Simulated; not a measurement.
# Changing one interface of Al/LiH/Al, part 5 of 6

The clean Al/LiH/Al junction against two with a changed interface. Both electrodes are Al fcc(111); the barrier is LiH rock salt(111) (H and H faces). In the first transport cell, after relaxation, the nearest pair of electrode and barrier is Al–H at 2.28 Å, at a slant, at the lower face and Al–H at 2.28 Å, at a slant, at the upper one. Added layers are forced onto the same net, whatever their own spacing. All share a net of side 2.835 Å, which strains the lower electrode by -0.8 % and the barrier by +0.0 %, against typed lattice constants near PBE's. The first steps treat the bulk electrodes alone.

PBE DFT, plane waves, PAW files (the session's first sound run).

So far, transmission at the Fermi level (a spin, zone mean): step 4 (transmission over a wide range of energy, inserted clean, atomic planes in the …) 0.00349; step 5 (conductance, inserted clean, atomic planes in the barrier 9) 0.00383.

## Step 7: T(E) of the junction, inserted 1 monolayer of W at the left face, gap between the electrodes 14.49 Å

This step: PBE DFT, plane waves, PAW files; ballistic transmission by layer matching between semi-infinite leads.

System of this step: Al/1 monolayer of W/LiH/Al. The cell holds 26 atoms: 16 Al, 1 W, 5 H and 4 Li. Its edges and angles: a = 2.835 Å, b = 2.835 Å, c = 61.281 Å, α = 90.0°, β = 90.0°, γ = 120.0°. Regions: left electrode, 8 atoms (8 Al); barrier, 10 atoms (1 W, 5 H and 4 Li); right electrode, 8 atoms (8 Al). Vacuum lies along c.

A wide window again for the changed junction, to set beside the clean one.

Contents of input.yaml:

```yaml
crystal:
  lattice:
    - [2.835, 0.0, 0.0]
    - [-1.4175, 2.4551820197, 0.0]
    - [0.0, 0.0, 61.2809764301]
  atoms:
    - { symbol: Al, position: [0.66666667, 0.33333333, 0.1142279449] }
    - { symbol: Al, position: [0.0, 0.0, 0.1523503232] }
    - { symbol: Al, position: [0.33333333, 0.66666667, 0.1904727015] }
    - { symbol: Al, position: [0.66666667, 0.33333333, 0.2285950798] }
    - { symbol: Al, position: [0.0, 0.0, 0.2667174581] }
    - { symbol: Al, position: [0.33333333, 0.66666667, 0.3048398364] }
    - { symbol: Al, position: [0.66666667, 0.33333333, 0.3429622147] }
    - { symbol: Al, position: [0.0, 0.0, 0.3816570224] }
    - { symbol: W, position: [0.33333333, 0.66666667, 0.4181206082] }
    - { symbol: H, position: [0.66666667, 0.33333333, 0.4360567958] }
    - { symbol: Li, position: [0.0, 0.0, 0.4594872819] }
    - { symbol: H, position: [0.33333333, 0.66666667, 0.476969047] }
    - { symbol: Li, position: [0.66666667, 0.33333333, 0.4975100835] }
    - { symbol: H, position: [0.0, 0.0, 0.5149385142] }
    - { symbol: Li, position: [0.33333333, 0.66666667, 0.5351626395] }
    - { symbol: H, position: [0.66666667, 0.33333333, 0.5526946066] }
    - { symbol: Li, position: [0.0, 0.0, 0.5728099833] }
    - { symbol: H, position: [0.33333333, 0.66666667, 0.5902053537] }
    - { symbol: Al, position: [0.66666667, 0.33333333, 0.6181041873] }
    - { symbol: Al, position: [0.0, 0.0, 0.6570377853] }
    - { symbol: Al, position: [0.33333333, 0.66666667, 0.6951601636] }
    - { symbol: Al, position: [0.66666667, 0.33333333, 0.7332825419] }
    - { symbol: Al, position: [0.0, 0.0, 0.7714049202] }
    - { symbol: Al, position: [0.33333333, 0.66666667, 0.8095272985] }
    - { symbol: Al, position: [0.66666667, 0.33333333, 0.8476496768] }
    - { symbol: Al, position: [0.0, 0.0, 0.8857720551] }
kpoints:
  mp_grid: { grid: [12, 12, 1] }
scf:
  occupations: { method: fermi_dirac, width: 0.1 }
  max_iter: 150
hamiltonian:
  xc: pbe
output:
  transmission:
    kmesh: [18, 18]
    e_range: [-2, 3]
    de: 0.1
    leads: [[3, 4], [22, 23]]
  dos: { projected: true, e_range: [-6, 5], de: 0.05 }
  write_potential: true
  write_density: true
  volumetric_format: npy
  elf: true
```

Started as:

```sh
$ dft run input.yaml --threads 4 --pin off --max-ram 10240MiB --backend cpu --events-out ev --progress --plain --runs-dir out
```

Numbers of over 12 decimals in the logs are rounded to 6 here.

The log of the run:

```text
[...]
Crystal: 26 atoms, lattice volume = 426.543 Å³
Basis set: ecut = 420 eV, 8389 PW (Γ)
Bands: 66, of which v1, the nominal top of the filled ones, is band 40 counted from 1 (39 counted from 0)
Symmetry: 6 space group operations
[...]
k-points: 19 of 144 (time reversal used)
[...]
SCF iter   1: F=—  HF=-19884.414656 eV  |F-HF|=—  |Δ(HF+E_count)|=         —  Δρ=4.58e-3  dr2=2.23e1  ethr=1.77e-3  ⟨swp⟩=12.2  Hψ=8227  notcnv=0  defer=67
[...]
SCF iter   8: F=-19884.312678 eV  HF=-19884.312678 eV  |F-HF|=2.82e-9  |Δ(HF+E_count)|=  6.51e-10  Δρ=6.34e-7  dr2=5.81e-9  ethr=1.27e-10  ⟨swp⟩=2.3  Hψ=2352  notcnv=0
SCF 1 converged in 8 iterations: F = -19884.312678 eV  dr2 = 5.81e-9
[...]
transmission: 179 of 1739 steps passed
transmission: 351 of 1739 steps passed
[...]
transmission: 1739 of 1739 steps passed
[...]
SCF converged after 8 iterations
Free energy (F): -19884.312678 eV
[...]
Internal energy: -19884.043591 eV  (E = F + TS)
E sigma→0 (E₀):  -19884.178134 eV
Entropy (-TS):   -0.269087 eV (-10.349 meV/atom)
Fermi energy:    5.471459 eV
[...]
--- Band table (eV; the first three rows and the last of 19) ---
  k-point 0: bands = [... 36 lower, 4.7404, 5.4033, 6.2969, 7.0682, 7.7108, 7.7108, 7.9840, 8.4762, ... 22 higher]
  k-point 1: bands = [... 36 lower, 4.9896, 5.5503, 6.3775, 7.2065, 7.4365, 7.5987, 8.2070, 8.6178, ... 22 higher]
  k-point 2: bands = [... 36 lower, 5.7147, 5.9796, 6.4543, 7.3089, 7.3111, 7.6119, 8.5816, 8.9626, ... 22 higher]
  k-point 18: bands = [... 36 lower, 3.5839, 3.7054, 3.7869, 3.8923, 3.9442, 4.1083, 4.1446, 4.2299, ... 22 higher]
--- Transmission ---
  basis      : 61 plane waves across, 47 finite elements along
  points     : 37, standing for a mesh of 18 x 18
[...]
channels       : 1.336420e0 a spin
[...]
slowest decay  : 0.1088 /Å at (0.3333, 0.3333)
[...]
channels       : 1.336420e0 a spin
[...]
slowest decay  : 0.1092 /Å at (0.3333, 0.3333)
  junction   : crystal 0 to crystal 1, 14.48 to 45.41 Å
    transmission   : 8.675150e-3 a spin
[...]
```

Wall time 63 s (4 threads of Arm Neoverse V1, shared host); peak memory 1.2 GiB; 4 min of CPU time.

Numbers from this step:

```
free energy                                         : -19884.3127 eV
Fermi energy                                        : 5.471 eV
transmission at the Fermi level (a spin, zone mean) : 0.008675
channels of the lower lead                          : 1.336
channels of the upper lead                          : 1.336
potential step in the lower lead                    : 11.7 meV
potential step in the upper lead                    : 11.8 meV
```

One spin. Table of transmission, zone mean by energy, zero at the Fermi level:

| energy (eV) | transmission, zone mean |
| --- | --- |
| -2.00 | 0.00353 |
| -1.90 | 0.00374 |
| -1.70 | 0.00375 |
| -1.60 | 0.00358 |
| -1.50 | 0.00377 |
| -1.30 | 0.00319 |
| -1.20 | 0.00349 |
| -1.10 | 0.00354 |
| -0.90 | 0.00382 |
| -0.80 | 0.00349 |
| -0.60 | 0.00381 |
| -0.50 | 0.00415 |
| -0.40 | 0.00488 |
| -0.20 | 0.0102 |
| -0.10 | 0.0107 |
| 0.00 | 0.00868 |
| 0.20 | 0.0114 |
| 0.30 | 0.0127 |
| 0.40 | 0.0101 |
| 0.60 | 0.0103 |
| 0.70 | 0.0143 |
| 0.80 | 0.0243 |
| 1.00 | 0.0652 |
| 1.10 | 0.0479 |
| 1.20 | 0.0555 |
| 1.40 | 0.0710 |
| 1.50 | 0.0907 |
| 1.60 | 0.125 |
| 1.80 | 0.162 |
| 1.90 | 0.183 |
| 2.10 | 0.177 |
| 2.20 | 0.160 |
| 2.30 | 0.180 |
| 2.50 | 0.221 |
| 2.60 | 0.229 |
| 2.70 | 0.231 |
| 2.90 | 0.343 |
| 3.00 | 0.345 |

One spin. Open channels, zone mean against energy, zero at the Fermi level:

| energy (eV) | lower lead | upper lead |
| --- | --- | --- |
| -2.00 | 1.12 | 1.12 |
| -1.80 | 1.05 | 1.05 |
| -1.50 | 1.10 | 1.10 |
| -1.30 | 1.17 | 1.19 |
| -1.00 | 1.26 | 1.26 |
| -0.80 | 1.21 | 1.21 |
| -0.60 | 1.28 | 1.28 |
| -0.30 | 1.23 | 1.23 |
| -0.10 | 1.24 | 1.24 |
| 0.00 | 1.34 | 1.34 |
| 0.10 | 1.37 | 1.37 |
| 0.40 | 1.45 | 1.45 |
| 0.60 | 1.48 | 1.48 |
| 0.90 | 1.48 | 1.48 |
| 1.10 | 1.58 | 1.58 |
| 1.30 | 1.54 | 1.54 |
| 1.60 | 1.63 | 1.63 |
| 1.80 | 1.65 | 1.65 |
| 2.00 | 1.67 | 1.67 |
| 2.30 | 1.69 | 1.69 |
| 2.50 | 1.74 | 1.74 |
| 2.80 | 1.85 | 1.85 |
| 3.00 | 1.93 | 1.93 |

Transmission over k1 and k2. At 0.0000 eV from the Fermi level.

Values in units of 1e-2, 12 rows by 16 columns, each cell a mean:
```
2.5 3.6 4.1 0.8 0.2 0.1 0.4 4.7 2.3 3.6 0.3 0.2 0.0 0.0 0.2 0.4
0.4 2.5 3.1 2.1 0.7 0.3 0.5 1.6 3.4 3.2 0.2 0.1 0.0 0.0 0.0 0.1
0.1 0.2 0.7 0.8 0.4 0.2 0.1 0.2 0.5 0.8 0.5 0.1 0.1 0.0 0.0 0.0
0.1 0.1 0.2 0.3 0.2 0.1 0.0 0.0 0.1 0.2 0.3 0.2 0.1 0.1 0.2 0.2
1.5 2.1 1.2 0.5 0.1 0.0 0.0 0.0 0.0 0.0 0.1 0.3 0.7 1.0 2.0 1.6
4.2 3.1 3.1 1.6 0.3 0.1 0.0 0.0 0.0 0.0 0.0 0.1 0.6 2.3 4.3 2.3
2.5 2.9 3.6 1.6 0.7 0.2 0.1 0.0 0.0 0.0 0.0 0.0 0.2 0.7 1.9 4.2
0.1 0.3 0.2 0.2 0.3 0.3 0.2 0.1 0.0 0.0 0.0 0.1 0.1 0.3 0.4 0.2
0.1 0.0 0.0 0.1 0.1 0.1 0.5 0.6 0.3 0.2 0.1 0.2 0.4 0.6 0.4 0.1
0.1 0.0 0.0 0.0 0.0 0.1 0.3 2.1 2.1 0.8 0.4 0.4 0.8 2.0 2.2 0.4
1.2 0.3 0.1 0.0 0.0 0.2 0.3 4.9 3.0 3.3 0.4 0.1 0.4 1.5 4.0 4.7
4.1 2.0 0.2 0.1 0.1 0.1 0.2 3.2 3.7 3.6 0.2 0.1 0.1 0.1 1.8 2.8
```
Columns: k1 (b1) from -0.5 to 0.444; rows upwards: k2 (b2) from -0.5 to 0.444.

Open channels of the lower lead over k1 and k2. At 0.0000 eV from the Fermi level.

Ten even steps from '_' (0.00) to '@' (3.00):
```
**--****------****--********--******
********--------**********@@----@@**
--****--------------****--**--__--**
------------------------------------
------------------------------**@@**
--------------------------------****
****--------------------------******
******------------------------******
**--**--------------------------**--
********------------------------****
********--------------------------**
--****------------------------------
--**@@**----------------------------
------------------------------------
--**--__--**--****--------------****
****@@----@@**********--------******
********--********--****------****--
******--------**********--------****
```
Columns: k1 (b1) from -0.5 to 0.444; rows upwards: k2 (b2) from -0.5 to 0.444.

Projected DOS an atom over height of the atomic layer and energy from the Fermi level. Layers: Al Al Al Al Al Al Al Al W H Li H Li H Li H Li H Al Al Al Al Al Al Al Al; projections on atoms miss part of the total, and the computed bands can run out at the top of the range; a column is the mean of 2 neighbouring layers, the last of those left over.

Ten even steps from '_' (0.00 states/eV) to '@' (0.76 states/eV), each cell a mean:
```
------::::________--------
==------::____..__------==
======--::........========
++++++==--..::::..++++++++
**++++==--..::..__++====++
++========..______**++++**
**++++++##..______**====++
++++++++%%________++++++++
**++++++@@________**++++++
++======**________++====++
**++====++________++++++**
++++++==**________==++==++
======--++______..==++====
==--====@@________----====
++====++**______..========
++++++==##__::::..==++++++
========%%..----..--======
========**------..----====
==--------==----::--==--==
========::==----::======--
========..----::::======--
------==..::..::..==------
```
Columns: height of the atomic layer (Å) from 8.17 to 53.1 (not evenly spaced); rows upwards: energy from the Fermi level (eV) from -6 to 5.

Electrostatic potential energy in the ca plane at fractional y = 0.667, with atoms of Al and W and H and Li within 0.2 Å of it. With pseudopotentials it is smooth inside the atoms' cores, unlike the true potential.

Ten even steps from '0' (-43 eV) to '9' (7 eV), each cell a mean:
```
67999999999876899876789998899999999999999999
67999999999876799876789998899999999999999999
78999877899887899987899865579999999999999999
99997666789999999999999620037999999899999999
99986687689999999999998400016999998359999998
99986787689999999999998300016999997259999998
99997666689999999999998510037999999899999999
88999777899888899988899864479999999999999999
```
Columns run along c (16.0 Å, from fractional 0.27 to 0.53 of the cell; values clipped at the 3rd and 97th percentile), rows up along a (2.8 Å). Atoms in or near the plane, at fractional coordinates: Al at (0.30, 0.33), W at (0.42, 0.33), H at (0.48, 0.33).

ELF in the ca plane at fractional y = 0.667, with atoms of Al and W and H and Li within 0.2 Å of it. It is the smooth field of the valence electrons, not physical close to the nuclei.

Ten even steps from '0' (0.17 × 1e-1) to '9' (9.99 × 1e-1), each cell a mean:
```
56654455556665445543323443000022000279721389
56654454556665335543323443000011000289721389
55555556555555555422331232101577300266400146
21145566543344555325664222116999830122013102
01025666532224565356346433238999951000069700
01025666532224565456237433238999961000069700
20145566543334555335664222126999930122014201
55555556554455555322431232101688400256300036
```
Columns run along c (16.0 Å, from fractional 0.30 to 0.56 of the cell), rows up along a (2.8 Å). Atoms in or near the plane, at fractional coordinates: Al at (0.30, 0.33), W at (0.42, 0.33), H at (0.48, 0.33), Li at (0.54, 0.33).

Valence density in the ca plane at fractional y = 0.667, with atoms of Al and W and H and Li within 0.2 Å of it. It is the smooth field of the valence electrons, not physical close to the nuclei.

Ten steps, logarithmic in the rise over the least value, from '0' (0.1 e/Å³) to '9' (6.4 e/Å³), each cell a mean:
```
22222222222222222233443321000000000122100112
22222222222222222233443321000000001122100112
22222222222222222335664321000121100111100011
21122222221122223357886421001343200000035410
10022222221112223469998521012465310000179820
10022222221112223479998531012465310000179820
21122222221112223358987421001344210000046410
22222222222222222335664321000122100011100011
```
Columns run along c (16.0 Å, from fractional 0.30 to 0.56 of the cell), rows up along a (2.8 Å). Atoms in or near the plane, at fractional coordinates: Al at (0.30, 0.33), W at (0.42, 0.33), H at (0.48, 0.33), Li at (0.54, 0.33).

At the Fermi level the transmission is 0.0087, as a zone mean for one spin on this coarse mesh. In the worse lead the potential repeats within 12 meV, which the program lets pass.

## Step 8: Conductance on a fine mesh, inserted 1 monolayer of W at the left face, gap between the electrodes 14.49 Å

The conductance of the changed junction, on the mesh and energies of the first conductance run.

Edit input.yaml of step 7 so:

```diff
@@ -41,10 +41,5 @@
   transmission:
-    kmesh: [18, 18]
-    e_range: [-2, 3]
-    de: 0.1
+    kmesh: [36, 36]
+    e_range: [-0.26, 0.27]
+    de: 0.0375
     leads: [[3, 4], [22, 23]]
-  dos: { projected: true, e_range: [-6, 5], de: 0.05 }
-  write_potential: true
-  write_density: true
-  volumetric_format: npy
-  elf: true
```

The log of the run:

```text
[...]
Crystal: 26 atoms, lattice volume = 426.543 Å³
Basis set: ecut = 420 eV, 8389 PW (Γ)
Bands: 66, of which v1, the nominal top of the filled ones, is band 40 counted from 1 (39 counted from 0)
Symmetry: 6 space group operations
[...]
k-points: 19 of 144 (time reversal used)
[...]
SCF iter   1: F=—  HF=-19884.414656 eV  |F-HF|=—  |Δ(HF+E_count)|=         —  Δρ=4.58e-3  dr2=2.23e1  ethr=1.77e-3  ⟨swp⟩=12.2  Hψ=8227  notcnv=0  defer=67
[...]
SCF iter   8: F=-19884.312678 eV  HF=-19884.312678 eV  |F-HF|=2.82e-9  |Δ(HF+E_count)|=  6.51e-10  Δρ=6.34e-7  dr2=5.81e-9  ethr=1.27e-10  ⟨swp⟩=2.3  Hψ=2352  notcnv=0
SCF 1 converged in 8 iterations: F = -19884.312678 eV  dr2 = 5.81e-9
[...]
transmission: 585 of 5842 steps passed
transmission: 1171 of 5842 steps passed
[...]
transmission: 5842 of 5842 steps passed
SCF converged after 8 iterations
Free energy (F): -19884.312678 eV
[...]
Internal energy: -19884.043591 eV  (E = F + TS)
E sigma→0 (E₀):  -19884.178134 eV
Entropy (-TS):   -0.269087 eV (-10.349 meV/atom)
Fermi energy:    5.471459 eV
[...]
--- Band table (eV; the first three rows and the last of 19) ---
  k-point 0: bands = [... 36 lower, 4.7404, 5.4033, 6.2969, 7.0682, 7.7108, 7.7108, 7.9840, 8.4762, ... 22 higher]
  k-point 1: bands = [... 36 lower, 4.9896, 5.5503, 6.3775, 7.2065, 7.4365, 7.5987, 8.2070, 8.6178, ... 22 higher]
  k-point 2: bands = [... 36 lower, 5.7147, 5.9796, 6.4543, 7.3089, 7.3111, 7.6119, 8.5816, 8.9626, ... 22 higher]
  k-point 18: bands = [... 36 lower, 3.5839, 3.7054, 3.7869, 3.8923, 3.9442, 4.1083, 4.1446, 4.2299, ... 22 higher]
--- Transmission ---
  basis      : 61 plane waves across, 46 finite elements along
  points     : 127, standing for a mesh of 36 x 36
[...]
filled         : 50.9 meV under the level at which it is neutral
    channels       : 1.297068e0 a spin
[...]
slowest decay  : 0.0746 /Å at (0.3333, 0.3056)
[...]
filled         : 55.4 meV under the level at which it is neutral
    channels       : 1.297068e0 a spin
[...]
slowest decay  : 0.0755 /Å at (0.3333, 0.3056)
  junction   : crystal 0 to crystal 1, 14.48 to 45.41 Å
    transmission   : 9.951772e-3 a spin
[...]
resistance     : 8.9518e-2 Ω µm² beyond half of each lead's own
```

Wall time 91 s (4 threads); peak memory 1.1 GiB.

This step gave:

```
transmission at the Fermi level (a spin, zone mean) : 0.009952
channels of the lower lead                          : 1.297
channels of the upper lead                          : 1.297
junction conductance                                : 1.11e13 S/m²
error estimates by source, in the log's order       : 0.2, 0, 13, 8.2, 2.9 %
resistance-area product beyond the leads            : 0.08952 Ω um²
```

One spin. The transmission, zone mean by energy, zero at the Fermi level:

| energy (eV) | transmission, zone mean |
| --- | --- |
| -0.260 | 0.00936 |
| -0.223 | 0.00898 |
| -0.185 | 0.00921 |
| -0.147 | 0.00946 |
| -0.110 | 0.00939 |
| -0.072 | 0.00948 |
| -0.035 | 0.00959 |
| 0.003 | 0.00995 |
| 0.040 | 0.0105 |
| 0.077 | 0.0104 |
| 0.115 | 0.0103 |
| 0.152 | 0.00972 |
| 0.190 | 0.00979 |
| 0.228 | 0.0100 |
| 0.265 | 0.0103 |

One spin. The open channels, zone mean by energy, zero at the Fermi level:

| energy (eV) | lower lead | upper lead |
| --- | --- | --- |
| -0.260 | 1.25 | 1.25 |
| -0.223 | 1.27 | 1.26 |
| -0.185 | 1.28 | 1.28 |
| -0.147 | 1.27 | 1.27 |
| -0.110 | 1.26 | 1.26 |
| -0.072 | 1.29 | 1.28 |
| -0.035 | 1.30 | 1.32 |
| 0.003 | 1.30 | 1.30 |
| 0.040 | 1.32 | 1.32 |
| 0.077 | 1.34 | 1.34 |
| 0.115 | 1.35 | 1.36 |
| 0.152 | 1.35 | 1.35 |
| 0.190 | 1.39 | 1.37 |
| 0.228 | 1.39 | 1.39 |
| 0.265 | 1.39 | 1.39 |

Transmission over k1 and k2. At 0.0025 eV from the Fermi level; zeros and values more than six decades under the largest are shown at that floor.

log10 of the mean of each cell. Values, 12 rows by 16 columns:
```
-1.5 -1.2 -1.6 -2.6 -3.0 -2.8 -1.9 -1.3 -1.3 -1.7 -2.4 -2.9 -3.4 -3.1 -2.5 -1.9
-2.0 -1.5 -1.4 -1.6 -2.2 -2.4 -1.9 -1.5 -1.4 -1.5 -2.6 -3.0 -4.7 -6.9 -3.6 -2.7
-2.9 -2.4 -1.7 -2.1 -2.4 -2.7 -2.7 -2.4 -2.0 -1.8 -2.6 -3.0 -3.2 -4.2 -4.4 -3.3
-2.9 -2.9 -2.3 -2.5 -2.8 -3.2 -3.4 -3.2 -2.9 -2.6 -2.4 -2.6 -2.9 -3.0 -2.8 -2.8
-1.9 -2.0 -1.9 -2.5 -3.1 -3.7 -4.3 -4.5 -4.0 -3.4 -2.9 -2.4 -2.0 -2.0 -1.9 -2.0
-1.4 -1.3 -1.5 -2.1 -2.7 -3.5 -4.5 -6.2 -5.9 -4.5 -3.5 -2.7 -2.1 -1.5 -1.3 -1.4
-1.5 -1.4 -1.4 -1.6 -2.3 -2.9 -3.7 -4.7 -5.8 -5.2 -4.0 -3.2 -2.5 -1.8 -1.5 -1.3
-2.6 -2.4 -2.6 -2.6 -2.3 -2.5 -2.9 -3.4 -3.9 -4.1 -3.8 -3.3 -2.8 -2.3 -2.4 -2.6
-3.0 -3.2 -3.2 -3.0 -3.0 -2.6 -2.2 -2.5 -2.8 -3.1 -3.1 -2.8 -2.5 -2.2 -2.5 -3.0
-3.1 -3.8 -6.7 -4.4 -3.1 -2.9 -2.0 -1.6 -1.9 -2.3 -2.6 -2.4 -2.1 -1.6 -1.7 -2.6
-2.3 -2.7 -3.7 -4.5 -3.5 -2.6 -1.9 -1.3 -1.4 -1.6 -2.4 -2.5 -2.0 -1.5 -1.4 -1.4
-1.4 -1.9 -2.8 -3.2 -3.0 -2.7 -2.1 -1.4 -1.3 -1.6 -2.7 -3.0 -2.9 -2.4 -1.5 -1.5
```
Columns: k1 (b1) from -0.5 to 0.472; rows upwards: k2 (b2) from -0.5 to 0.472.

G = 1.1e13 S/m² (1/G = 0.0902 Ω µm²), 2.4 times the clean junction. The largest error estimate is 13 %, from the mesh across the current. In the worse lead the potential repeats within 12 meV, which the program lets pass, though it still puts 8.2 % of error on the junction's conductance through them.

(Part 5 of 6 ends here.)

[Logs are printed without paths, hosts, clocks, repeated set-up lines and the standing remarks that a program may print on its own settings, such as how far it seeks lower states.]

[Hosts, paths, dates, database ids (printed as entryN), source tags and the programs' standing remarks are cut or masked in the printed files.]
